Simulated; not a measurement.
# Simulated STM of NCCN on Mg(0001), hcp site

What would an STM show on NCCN on Mg(0001), hcp site at several biases?

Main program and level: unnamed code; plane-wave DFT, PBE-D3(BJ), built-in PAW, in the first sound run; inputs show where later runs differ.

### 1. Starting point

The cell holds 31 atoms: 27 Mg, 2 N and 2 C. Cell: a = 9.630 Å, b = 9.630 Å, c = 25.113 Å, α = 90.0°, β = 90.0°, γ = 60.0°. Vacuum lies along c.

### 2. Relaxation

The structure is relaxed first, because levels and dipoles at a surface follow the positions of the outer atoms.

The input, input.yaml:

```yaml
crystal:
  lattice:
    - [9.63, 0.0, 0.0]
    - [4.815, 8.3398246384, 0.0]
    - [0.0, 0.0, 25.11304]
  atoms:
    - { symbol: Mg, position: [0.0, 0.0, 0.338469576] }
    - { symbol: Mg, position: [0.0, 0.33333333, 0.338469576] }
    - { symbol: Mg, position: [0.0, 0.66666667, 0.338469576] }
    - { symbol: Mg, position: [0.33333333, 0.0, 0.338469576] }
    - { symbol: Mg, position: [0.33333333, 0.33333333, 0.338469576] }
    - { symbol: Mg, position: [0.33333333, 0.66666667, 0.338469576] }
    - { symbol: Mg, position: [0.66666667, 0.0, 0.338469576] }
    - { symbol: Mg, position: [0.66666667, 0.33333333, 0.338469576] }
    - { symbol: Mg, position: [0.66666667, 0.66666667, 0.338469576] }
    - { symbol: Mg, position: [0.22222222, 0.22222222, 0.4422610723] }
    - { symbol: Mg, position: [0.22222222, 0.55555556, 0.4422610723] }
    - { symbol: Mg, position: [0.22222222, 0.88888889, 0.4422610723] }
    - { symbol: Mg, position: [0.55555556, 0.22222222, 0.4422610723] }
    - { symbol: Mg, position: [0.55555556, 0.55555556, 0.4422610723] }
    - { symbol: Mg, position: [0.55555556, 0.88888889, 0.4422610723] }
    - { symbol: Mg, position: [0.88888889, 0.22222222, 0.4422610723] }
    - { symbol: Mg, position: [0.88888889, 0.55555556, 0.4422610723] }
    - { symbol: Mg, position: [0.88888889, 0.88888889, 0.4422610723] }
    - { symbol: Mg, position: [0.0, 0.0, 0.5460525687] }
    - { symbol: Mg, position: [0.0, 0.33333333, 0.5460525687] }
    - { symbol: Mg, position: [0.0, 0.66666667, 0.5460525687] }
    - { symbol: Mg, position: [0.33333333, 0.0, 0.5460525687] }
    - { symbol: Mg, position: [0.33333333, 0.33333333, 0.5460525687] }
    - { symbol: Mg, position: [0.33333333, 0.66666667, 0.5460525687] }
    - { symbol: Mg, position: [0.66666667, 0.0, 0.5460525687] }
    - { symbol: Mg, position: [0.66666667, 0.33333333, 0.5460525687] }
    - { symbol: Mg, position: [0.66666667, 0.66666667, 0.5460525687] }
    - { symbol: "N", position: [0.3346871169, 0.3346871169, 0.661530424] }
    - { symbol: C, position: [0.2636243518, 0.2636243518, 0.661530424] }
    - { symbol: C, position: [0.1808200927, 0.1808200927, 0.661530424] }
    - { symbol: "N", position: [0.1097573275, 0.1097573275, 0.661530424] }
kpoints:
  mp_grid: { grid: [4, 4, 1] }
hamiltonian:
  xc: pbe
  dispersion: d3bj
scf:
  occupations: { method: fermi_dirac, width: 0.1 }
  convergence: { dr2_threshold: 1.0e-08 }
efield:
  axis: 3
  dipole_correction: true
  ramp_position: 0.97
  ramp_width: 0.06
relax:
  f_tol: 0.015
  max_steps: 90
  constraints: [{ sites: [0, 1, 2, 3, 4, 5, 6, 7, 8] }]
output:
  write_potential: true
  write_density: true
  volumetric_format: npy
```

Launch:

```bash
$ dft run input.yaml --threads 4 --pin off --max-ram 12288MiB --backend cpu --events-out ev --progress --plain --runs-dir out
```

Numbers of over 12 decimals in the logs are rounded to 6 here.

The program printed:

```text
Engine: dft, aarch64-unknown-linux-gnu
Pseudopotentials: kind: paw
Pseudopotential: Mg, paw, valence charge 10, recommended cutoff 420 eV (normal), Mg.paw
Pseudopotential: N, paw, valence charge 5, recommended cutoff 420 eV (normal), N.paw
Pseudopotential: C, paw, valence charge 4, recommended cutoff 420 eV (normal), C.paw
Functional definition: PBE
  parameter kappa = 0.804
  parameter beta = 0.066725
  exchange = pbe_x(kappa = kappa, mu = beta*pi^2/3)
  correlation = pbe_c(beta = beta)
Crystal: 31 atoms, lattice volume = 2016.891 Å³
Basis set: ecut = 420 eV, 39329 PW (Γ), exchange–correlation on 144×144×360 points (8 copies of the dense FFT grid, shifted against one another)
Bands: 175, of which v1, the nominal top of the filled ones, is band 144 counted from 1 (143 counted from 0)
Symmetry: 2 space group operations
Space group: Cm (ITA 8), of the structure as read, at distance tolerance 1.3e-4 Å
k-points: 7 of 16 (time reversal used)
Non-local potential: Mg, projectors of the file, l = 0: 3, l = 1: 2, l = 2: 1
Non-local potential: N, projectors of the file, l = 0: 2, l = 1: 2, l = 2: 1
Non-local potential: C, projectors of the file, l = 0: 2, l = 1: 2, l = 2: 1
PAW form: soft (Blöchl's): semilocal exchange-correlation on the pseudo side does not see the compensation charge
PAW one-centre angular grid: Mg, 110 points (default); XC on 64 Gauss nodes
PAW one-centre angular grid: N, 110 points (default); XC on 64 Gauss nodes
PAW one-centre angular grid: C, 110 points (default); XC on 64 Gauss nodes
Initial density: superposition of atomic densities (neutral atoms: chi_scale 0, normalization atom), corrected by the library's trained network
Initial wavefunctions: pseudopotential atomic-orbital guess
Functional: x = pbe(κ = 0.804, μ = 0.219515), c = pbe(β = 0.066725)
SCF iter   1: F=—  HF=-53210.147990 eV  |F-HF|=—  |Δ(HF+E_count)|=         —  Δρ=3.25e-3  dr2=2.25e0  ethr=1.77e-3  p=-0.479 e·Å  D=-4.30e-2 V/Å  ΔV_dip=1.08 eV  dr2_dipole=8.11e-1  V_vac-E_F(+/−)=4.83/3.75 eV  ⟨swp⟩=16.4  Hψ=7795  notcnv=0  defer=9
efield: sawtooth ramp at fractional position 0.9700 (set: `efield.ramp_position`, or a place that a band, a saddle search or an elastic batch's reference lends), width 0.0600; the density the first Hamiltonian is built on has a dipole p = -0.479 e·Å; the dipole correction subtracts the counter field D = -4.30e-2 V/Å, which shifts the + side's vacuum level by +1.08 eV against the − side's; the planar-averaged density in the ramp window peaks in size at 2.6e-5 e/Å³
preconditioner: auto → LDOS  [metal: Δε(μ)=0.150 eV  Ē_g=4.889 eV  σ=0.100 eV  W_gap=0.36  n_scr=236 (ndim 8)  ℏωp=6.7 eV  f_vac=0.588  D(μ)=13.45/eV (n_scr^D=50)  β→1.0]
SCF iter   2: F=—  HF=-53211.457478 eV  |F-HF|=—  |Δ(HF+E_count)|=    1.31e0  Δρ=2.26e-2  dr2=5.87e1  ethr=7.81e-4  p=0.087 e·Å  D=7.76e-3 V/Å  ΔV_dip=-0.19 eV  dr2_dipole=1.68e1  V_vac-E_F(+/−)=3.82/4.02 eV  ⟨swp⟩=3.7  Hψ=2021  notcnv=0  defer=17  recentre
SCF iter   3: F=—  HF=-53210.036982 eV  |F-HF|=—  |Δ(HF+E_count)|=    1.42e0  Δρ=2.84e-3  dr2=1.53e0  ethr=7.81e-4  p=-0.404 e·Å  D=-3.62e-2 V/Å  ΔV_dip=0.91 eV  dr2_dipole=5.36e-1  V_vac-E_F(+/−)=4.66/3.75 eV  ⟨swp⟩=3.1  Hψ=1968  notcnv=0  defer=29
SCF iter   4: F=—  HF=-53209.924173 eV  |F-HF|=—  |Δ(HF+E_count)|=   1.13e-1  Δρ=2.18e-3  dr2=8.81e-1  ethr=5.30e-4  p=-0.320 e·Å  D=-2.87e-2 V/Å  ΔV_dip=0.72 eV  dr2_dipole=2.94e-1  V_vac-E_F(+/−)=4.48/3.76 eV  ⟨swp⟩=2.1  Hψ=1444  notcnv=0  defer=11
SCF iter   5: F=—  HF=-53209.817358 eV  |F-HF|=—  |Δ(HF+E_count)|=   1.07e-1  Δρ=8.59e-4  dr2=5.82e-2  ethr=3.06e-4  p=-0.195 e·Å  D=-1.75e-2 V/Å  ΔV_dip=0.44 eV  dr2_dipole=1.66e-2  V_vac-E_F(+/−)=4.21/3.77 eV  ⟨swp⟩=1.9  Hψ=1274  notcnv=0  defer=11
SCF iter   6: F=—  HF=-53209.814223 eV  |F-HF|=—  |Δ(HF+E_count)|=   3.13e-3  Δρ=7.41e-4  dr2=4.73e-2  ethr=2.02e-5  p=-0.149 e·Å  D=-1.34e-2 V/Å  ΔV_dip=0.34 eV  dr2_dipole=9.90e-3  V_vac-E_F(+/−)=4.11/3.78 eV  ⟨swp⟩=2.0  Hψ=1633  notcnv=0  defer=15
SCF iter   7: F=—  HF=-53209.815336 eV  |F-HF|=—  |Δ(HF+E_count)|=   1.11e-3  Δρ=7.39e-4  dr2=6.13e-2  ethr=1.64e-5  p=-0.141 e·Å  D=-1.27e-2 V/Å  ΔV_dip=0.32 eV  dr2_dipole=1.56e-2  V_vac-E_F(+/−)=4.09/3.77 eV  ⟨swp⟩=1.0  Hψ=1210  notcnv=0  defer=15
SCF iter   8: F=—  HF=-53209.813983 eV  |F-HF|=—  |Δ(HF+E_count)|=   1.35e-3  Δρ=5.53e-4  dr2=3.42e-2  ethr=1.64e-5  p=-0.142 e·Å  D=-1.28e-2 V/Å  ΔV_dip=0.32 eV  dr2_dipole=9.06e-3  V_vac-E_F(+/−)=4.09/3.77 eV  ⟨swp⟩=1.0  Hψ=1210  notcnv=0  defer=15
SCF iter   9: F=—  HF=-53209.812540 eV  |F-HF|=—  |Δ(HF+E_count)|=   1.44e-3  Δρ=3.24e-4  dr2=1.17e-2  ethr=1.19e-5  p=-0.146 e·Å  D=-1.31e-2 V/Å  ΔV_dip=0.33 eV  dr2_dipole=3.17e-3  V_vac-E_F(+/−)=4.09/3.76 eV  ⟨swp⟩=1.0  Hψ=1210  notcnv=0  defer=15
SCF iter  10: F=—  HF=-53209.811744 eV  |F-HF|=—  |Δ(HF+E_count)|=   7.96e-4  Δρ=4.75e-5  dr2=2.88e-4  ethr=4.06e-6  p=-0.153 e·Å  D=-1.37e-2 V/Å  ΔV_dip=0.34 eV  dr2_dipole=9.02e-5  V_vac-E_F(+/−)=4.11/3.76 eV  ⟨swp⟩=1.0  Hψ=1210  notcnv=0  defer=15
SCF iter  11: F=—  HF=-53209.811726 eV  |F-HF|=—  |Δ(HF+E_count)|=   1.84e-5  Δρ=3.52e-5  dr2=1.40e-4  ethr=1.00e-7  p=-0.156 e·Å  D=-1.40e-2 V/Å  ΔV_dip=0.35 eV  dr2_dipole=3.74e-5  V_vac-E_F(+/−)=4.11/3.76 eV  ⟨swp⟩=2.0  Hψ=1465  notcnv=0  defer=15
SCF iter  12: F=—  HF=-53209.811727 eV  |F-HF|=—  |Δ(HF+E_count)|=   1.56e-6  Δρ=1.20e-5  dr2=1.42e-5  ethr=4.85e-8  p=-0.155 e·Å  D=-1.39e-2 V/Å  ΔV_dip=0.35 eV  dr2_dipole=3.67e-6  V_vac-E_F(+/−)=4.11/3.76 eV  ⟨swp⟩=1.0  Hψ=1210  notcnv=0  defer=15
SCF iter  13: F=—  HF=-53209.811765 eV  |F-HF|=—  |Δ(HF+E_count)|=   3.78e-5  Δρ=3.60e-6  dr2=6.30e-7  ethr=4.93e-9  p=-0.155 e·Å  D=-1.39e-2 V/Å  ΔV_dip=0.35 eV  dr2_dipole=1.09e-7  V_vac-E_F(+/−)=4.11/3.76 eV  ⟨swp⟩=2.0  Hψ=1237  notcnv=0  defer=15
SCF iter  14: F=—  HF=-53209.811765 eV  |F-HF|=—  |Δ(HF+E_count)|=   6.13e-9  Δρ=9.39e-7  dr2=1.77e-8  ethr=2.19e-10  p=-0.155 e·Å  D=-1.39e-2 V/Å  ΔV_dip=0.35 eV  dr2_dipole=2.96e-12  V_vac-E_F(+/−)=4.11/3.76 eV  ⟨swp⟩=2.0  Hψ=1516  notcnv=0  defer=15
SCF iter  15: F=-53209.811765 eV  HF=-53209.811765 eV  |F-HF|=7.11e-9  |Δ(HF+E_count)|=   8.51e-9  Δρ=3.10e-7  dr2=2.30e-9  ethr=3.47e-12  p=-0.155 e·Å  D=-1.39e-2 V/Å  ΔV_dip=0.35 eV  dr2_dipole=3.88e-11  V_vac-E_F(+/−)=4.11/3.76 eV  ⟨swp⟩=8.1  Hψ=6283  notcnv=0
SCF 1 converged in 15 iterations: F = -53209.811765 eV  dr2 = 2.30e-9
  greatest PAW one-centre occupation: 1.000 electrons in one spin orbital (limit 2), on the Mg atom at site 16 (counted from 0), in its partial waves of l = 0
[...]
SCF iter   5: F=—  HF=-53210.925601 eV  |F-HF|=—  |Δ(HF+E_count)|=   1.41e-4  Δρ=4.26e-6  dr2=4.63e-7  ethr=8.97e-10  p=-0.331 e·Å  D=-2.97e-2 V/Å  ΔV_dip=0.74 eV  dr2_dipole=2.84e-9  V_vac-E_F(+/−)=4.49/3.75 eV  ⟨swp⟩=3.0  Hψ=1570  notcnv=0  defer=23
SCF iter   6: F=—  HF=-53210.925602 eV  |F-HF|=—  |Δ(HF+E_count)|=   9.75e-7  Δρ=8.45e-7  dr2=1.56e-8  ethr=1.61e-10  p=-0.331 e·Å  D=-2.97e-2 V/Å  ΔV_dip=0.74 eV  dr2_dipole=3.93e-12  V_vac-E_F(+/−)=4.49/3.75 eV  ⟨swp⟩=2.0  Hψ=1475  notcnv=0  defer=23
SCF iter   7: F=-53210.925602 eV  HF=-53210.925602 eV  |F-HF|=1.51e-8  |Δ(HF+E_count)|=   1.44e-7  Δρ=1.48e-7  dr2=5.82e-10  ethr=3.47e-12  p=-0.331 e·Å  D=-2.97e-2 V/Å  ΔV_dip=0.74 eV  dr2_dipole=2.41e-11  V_vac-E_F(+/−)=4.49/3.75 eV  ⟨swp⟩=9.3  Hψ=6392  notcnv=0
SCF 24 converged in 7 iterations: F = -53210.925602 eV  dr2 = 5.82e-10
relax step  24: F+E_penalty+E_count = -53210.92560194 eV  Δ(F+E_penalty+E_count) = -3.970e-4 eV  max|allowed force component| = 1.433e-2 eV/Å  Δτ_max = 0.0156 Å  (7 SCF iters, accepted)
NSCF: frozen V_eff on 7 k-points
the band table was solved once a step of the walk had ended and its energy, with any forces and stress, was formed, with the checks that follow a solve (5437 applications of the Hamiltonian). They found nothing against the state; the energy, forces and stress were not computed again (output.eigenvalues in the input reference)
WARN: The output density's exchange-correlation potential varies sharply where the density is thin. Do not read a vacuum level from v_tot or v_xc, or from such a field of the output density. On a cell that repeats whose density bears no net charge and no dipole along the vacuum's axis use v_es (v_loc + v_h of the components); under efield.dipole_correction with no amplitude use v_es + v_field, which holds any externa [...]
SCF converged after 7 iterations
Free energy (F): -53210.925602 eV
Harris-Foulkes:  -53210.925602 eV  (|F-HF|=1.51e-8)
Internal energy: -53210.419829 eV  (E = F + TS)
E sigma→0 (E₀):  -53210.672716 eV
Entropy (-TS):   -0.505773 eV (-16.315 meV/atom)
Fermi energy:    -0.889629 eV
Dipole field:    D = -0.029656 V/Å  (p = -0.330544 e·Å, saw-weighted, corrected)
Work function:   Φ+ = 4.4901 eV   Φ− = 3.7453 eV
Levels:          The Fermi level and band energies are counted from a zero that moves with the ramp; work functions are not
--- Per-component energies (eV) ---
  E_band       = -11599.314144
  E_kinetic    = 2446.423021
  E_local      = -226168.128598  (includes V_loc(G=0)·N_el)
  E_nonlocal   = 2733.463514
  E_hartree    = 105731.992154
  E_xc         = -970.305124
  E_vxc        = -1243.463874  (∫ρ·V_xc dr)
  E_paw        = -8353.903473  (= ΣΔE_a)
  E_vpaw       = -821.355636  (= ΣTr[D̂ρ^β])
  E_aug_tail   = 0.000115  (compensation charges beyond the density's cutoff)
  E_efield     = 0.004901  (sawtooth field / dipole correction)
  E_vefield    = -10.233629  (∫n·V_field dr)
  E_ewald      = 71375.908527
  E_disp       = -5.874867  (pairwise vdW)
  E_smearing   = -0.505773  (= −TS)
  E_closure    = 0.000000  (closes the sum)
  Σ components = -53210.925602   (vs F -53210.925602, Δ=0.00e0)
--- Forces (eV/Å), atoms counted from 1 ---
  atom   1  Mg     0.02237647     0.01291906     0.00367753
  atom   2  Mg    -0.04572007     0.02865521    -0.03023833
  atom   3  Mg     0.01536102    -0.02469564     0.01645568
  atom   4  Mg     0.00195611    -0.05392235    -0.03023833
  atom   5  Mg     0.01873140     0.01081458     0.03089905
  atom   6  Mg    -0.02175916     0.03349223     0.01798785
  atom   7  Mg    -0.01370655     0.02565085     0.01645568
  atom   8  Mg     0.01812554    -0.03559010     0.01798785
  atom   9  Mg     0.00635829     0.00367096    -0.04634369
  atom  10  Mg    -0.00138683    -0.00080068    -0.00117190
  atom  11  Mg    -0.00049114     0.00062902    -0.00005688
  atom  12  Mg     0.00124255    -0.00008358     0.00191995
  atom  13  Mg     0.00029918    -0.00073985    -0.00005688
  atom  14  Mg    -0.00035886    -0.00020719     0.00048830
  atom  15  Mg    -0.00142615     0.00116729     0.00130440
  atom  16  Mg     0.00054889     0.00111787     0.00191995
  atom  17  Mg     0.00029783    -0.00181872     0.00130440
  atom  18  Mg    -0.00032397    -0.00018705    -0.00037707
  atom  19  Mg     0.00093159     0.00053785     0.00727119
  atom  20  Mg    -0.00654429     0.00950900    -0.00623926
  atom  21  Mg     0.00016544    -0.00152892     0.00030555
  atom  22  Mg     0.00496290    -0.01042202    -0.00623926
  atom  23  Mg     0.00775778     0.00447895    -0.00037878
  atom  24  Mg    -0.00054696    -0.00078454    -0.00001378
  atom  25  Mg    -0.00124137     0.00090774     0.00030555
  atom  26  Mg    -0.00095291    -0.00008141    -0.00001378
  atom  27  Mg    -0.00103115    -0.00059534    -0.00081190
  atom  28  N      0.00795202     0.00459110     0.01042895
  atom  29  C      0.00549351     0.00317168     0.00554542
  atom  30  C     -0.00274409    -0.00158430    -0.00540161
  atom  31  N     -0.01432648    -0.00827140    -0.00668999
  max |Σ_I F_I| component: 1.42e-5 eV/Å
--- Band table (eV; the first three rows and the last of 7) ---
  k-point 0: bands = [... 140 lower, -1.1422, -1.1293, -1.0760, -1.0123, -0.8070, -0.7117, -0.5937, -0.0372, ... 27 higher]
  k-point 1: bands = [... 140 lower, -1.1693, -1.1053, -1.0631, -1.0040, -0.7518, -0.6017, -0.5394, -0.2806, ... 27 higher]
  k-point 2: bands = [... 140 lower, -1.3615, -1.1116, -1.0264, -0.8495, -0.8395, -0.7435, -0.5239, -0.4066, ... 27 higher]
  k-point 6: bands = [... 140 lower, -1.1099, -1.1068, -1.0136, -0.9109, -0.7905, -0.7752, -0.6883, -0.3543, ... 27 higher]
--- Relaxed structure (24 steps of the walk, 23 accepted, 0 SCFs on fresh bases) ---
  F+E_penalty+E_count = -53210.92560194 eV   max|allowed force component| = 1.433e-2 eV/Å
  atoms:
    - { symbol: Mg, position: [0.0, 0.0, 0.338469576] }
    - { symbol: Mg, position: [-2.7755575615628914e-17, 0.33333333, 0.338469576] }
    - { symbol: Mg, position: [0.0, 0.666667, 0.338469576] }
    - { symbol: Mg, position: [0.333333, 0, 0.338469576] }
    - { symbol: Mg, position: [0.333333, 0.33333333, 0.338469576] }
    - { symbol: Mg, position: [0.333333, 0.666667, 0.338469576] }
    - { symbol: Mg, position: [0.666667, 0.0, 0.338469576] }
    - { symbol: Mg, position: [0.666667, 0.333333, 0.338469576] }
    - { symbol: Mg, position: [0.666667, 0.66666667, 0.338469576] }
    - { symbol: Mg, position: [0.222607, 0.222607, 0.438777] }
    - { symbol: Mg, position: [0.222869, 0.550827, 0.443056] }
    - { symbol: Mg, position: [0.219861, 0.888676, 0.440973] }
    - { symbol: Mg, position: [0.550827, 0.222869, 0.443056] }
    - { symbol: Mg, position: [0.556064, 0.556064, 0.441337] }
    - { symbol: Mg, position: [0.557801, 0.888913, 0.440905] }
    - { symbol: Mg, position: [0.888676, 0.219861, 0.440973] }
    - { symbol: Mg, position: [0.888913, 0.557801, 0.440905] }
    - { symbol: Mg, position: [0.892096, 0.892096, 0.442480] }
    - { symbol: Mg, position: [0.010874, 0.010874, 0.552980] }
    - { symbol: Mg, position: [-0.015729, 0.344181, 0.539125] }
    - { symbol: Mg, position: [-0.00138558, 0.674862, 0.543956] }
    - { symbol: Mg, position: [0.344181, -0.015729, 0.539125] }
    - { symbol: Mg, position: [0.331831, 0.331831, 0.551173] }
    - { symbol: Mg, position: [0.334357, 0.661230, 0.543145] }
    - { symbol: Mg, position: [0.674862, -0.00138558, 0.543956] }
    - { symbol: Mg, position: [0.661230, 0.334357, 0.543145] }
    - { symbol: Mg, position: [0.666863, 0.666863, 0.545034] }
    - { symbol: N, position: [0.326838, 0.326838, 0.646949] }
    - { symbol: C, position: [0.258975, 0.258975, 0.631079] }
    - { symbol: C, position: [0.201633, 0.201633, 0.590153] }
    - { symbol: N, position: [0.122086, 0.122086, 0.584555] }
```

Run time: 26 min. Hardware: 4 threads of Arm Neoverse V1, shared host; peak memory 6.5 GiB.

Relaxation path (22 of 24):

```csv
step,energy less that of the first step (eV),largest force component (eV/Å)
1,0.0000,0.4170
2,-0.0409,0.3792
3,-0.0830,0.4102
4,-0.1238,0.4909
5,-0.1397,0.3826
6,-0.1931,0.2411
8,-0.3985,0.4262
9,-0.4945,0.5186
10,-0.5827,0.1741
11,-0.6492,0.5255
12,-0.7115,0.4319
13,-0.7912,0.3601
14,-0.8494,0.4145
15,-0.8496,0.4763
16,-0.9228,0.3406
17,-0.9596,0.6472
19,-1.0854,0.5564
20,-1.1023,0.2820
21,-1.0866,0.9772
22,-1.1127,0.0362
23,-1.1134,0.0901
24,-1.1138,0.0143
```

Relaxation step 21 was tried and not accepted.

The run keeps the 2 symmetry operations that it works with, so distortions that break them were not tested.

The atoms that moved most (Å):

```
atom      dx      dy      dz  length
 N31   0.178   0.103  -1.933   1.944
 C30   0.301   0.174  -1.793   1.826
 C29  -0.067  -0.039  -0.765   0.769
 N28  -0.113  -0.065  -0.366   0.389
Mg19   0.157   0.091   0.174   0.251
Mg22   0.029  -0.131  -0.174   0.220
Mg20  -0.099   0.090  -0.174   0.220
Mg23  -0.022  -0.013   0.129   0.131
```

This step gave:

- energy at zero smearing: -53210.6727 eV
- work function, upper face: 4.490 eV
- work function, lower face: 3.745 eV
- dipole along the normal: -0.3305 e·Å
- step between the vacuum levels: 0.7447 eV

The relaxation took 24 steps and lowered the energy by 1.1 eV; the largest force on the free atoms ends at 0.014 eV/Å.

The work function of the upper face is 4.49 eV.

[end of part 1 of 4]

[Logs are printed without paths, hosts, clocks, repeated set-up lines and the standing remarks that a program may print on its own settings, such as how far it seeks lower states.]

[Hosts, paths, dates, database ids (printed as entryN), source tags and the programs' standing remarks are cut or masked in the printed files.]
